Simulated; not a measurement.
Records of electronic-structure calculations. Some values are withheld and marked by numbers in brackets.

### Ba2PF (built on the sites of a database entry of Ba2PCl): from the cell to its phonons

The structure is trigonal, space group R-3m (No. 166). The conventional cell has a = 4.449 Å, b = 4.449 Å, c = 19.522 Å, α = 90.00°, β = 90.00°, γ = 120.00°. Nearest to Ba lie 3 F at 2.99 Å and 3 P at 3.09 Å. Nearest to P lie 6 Ba at 3.09 Å. Nearest to F lie 6 Ba at 2.99 Å. Farther neighbours and most contacts between anions are not listed.

| Quantity | Value |
| --- | --- |
| method | DFT PBEsol, scalar-relativistic, plane waves, norm-conserving pseudopotentials |
| program | unnamed code |
| settings of one run | cutoff 1142.88 eV, 6×6×6 k-mesh, 3×3×3 q-mesh, fixed occupations |
| cost | 5 runs, 13 min in all on 8 threads of Intel Xeon 6975P-C (Granite Rapids), shared host (the runs of this entry) |
| notes | The structure was built from a prototype and need not be the compound’s stable phase. The program’s warnings: metallic iterate, phonon interpolation lacks quadrupole term and vibrations at or below zero. The program warns that the interpolation holds no quadrupole term, so branches close to Γ can be off in this crystal. Spin-orbit coupling is left out, which can matter for the heavy elements here. The starting cell was built on a prototype and not taken from a measurement, so the phase need not exist. With the field response the log warns that the k mesh is coarse for the force constants too, so the frequencies may not be converged. These are harmonic frequencies at zero temperature: anharmonic shifts, linewidths and thermal expansion are left out. |
| space group after relaxation (within 0.01 Å) | R-3m |
| volume per atom | 27.9 Å³ |
| gap on the k-mesh | 0.918 eV |
| highest optical mode at the zone centre (no LO-TO term) | [1] |
| top of the zone-centre spectrum with the field | 266 cm⁻¹ |
| lowest optical zone-centre mode | 35.7 cm⁻¹ |
| mean high-frequency dielectric constant | 6.74 |
| mean static dielectric constant | 117 |
| largest Born charge (third of the trace) | -3.37 e |
| lowest mode on the q mesh (acoustic modes at Γ apart) | -17.9 cm⁻¹ |
| highest frequency on the path or at a solved wavevector | 268 cm⁻¹ |
| imaginary modes on the 3×3×3 q mesh | yes |

**Question.** What are the withheld values?

[1] highest optical mode at the zone centre (no LO-TO term) (Ba2PF (built on the sites of a database entry of Ba2PCl)): 243 cm⁻¹. Without the field, the optical modes at Γ span 36 to 243 cm⁻¹.

[Hosts, paths, dates, database ids (printed as entryN), source tags and the programs' standing remarks are cut or masked in the printed files.]
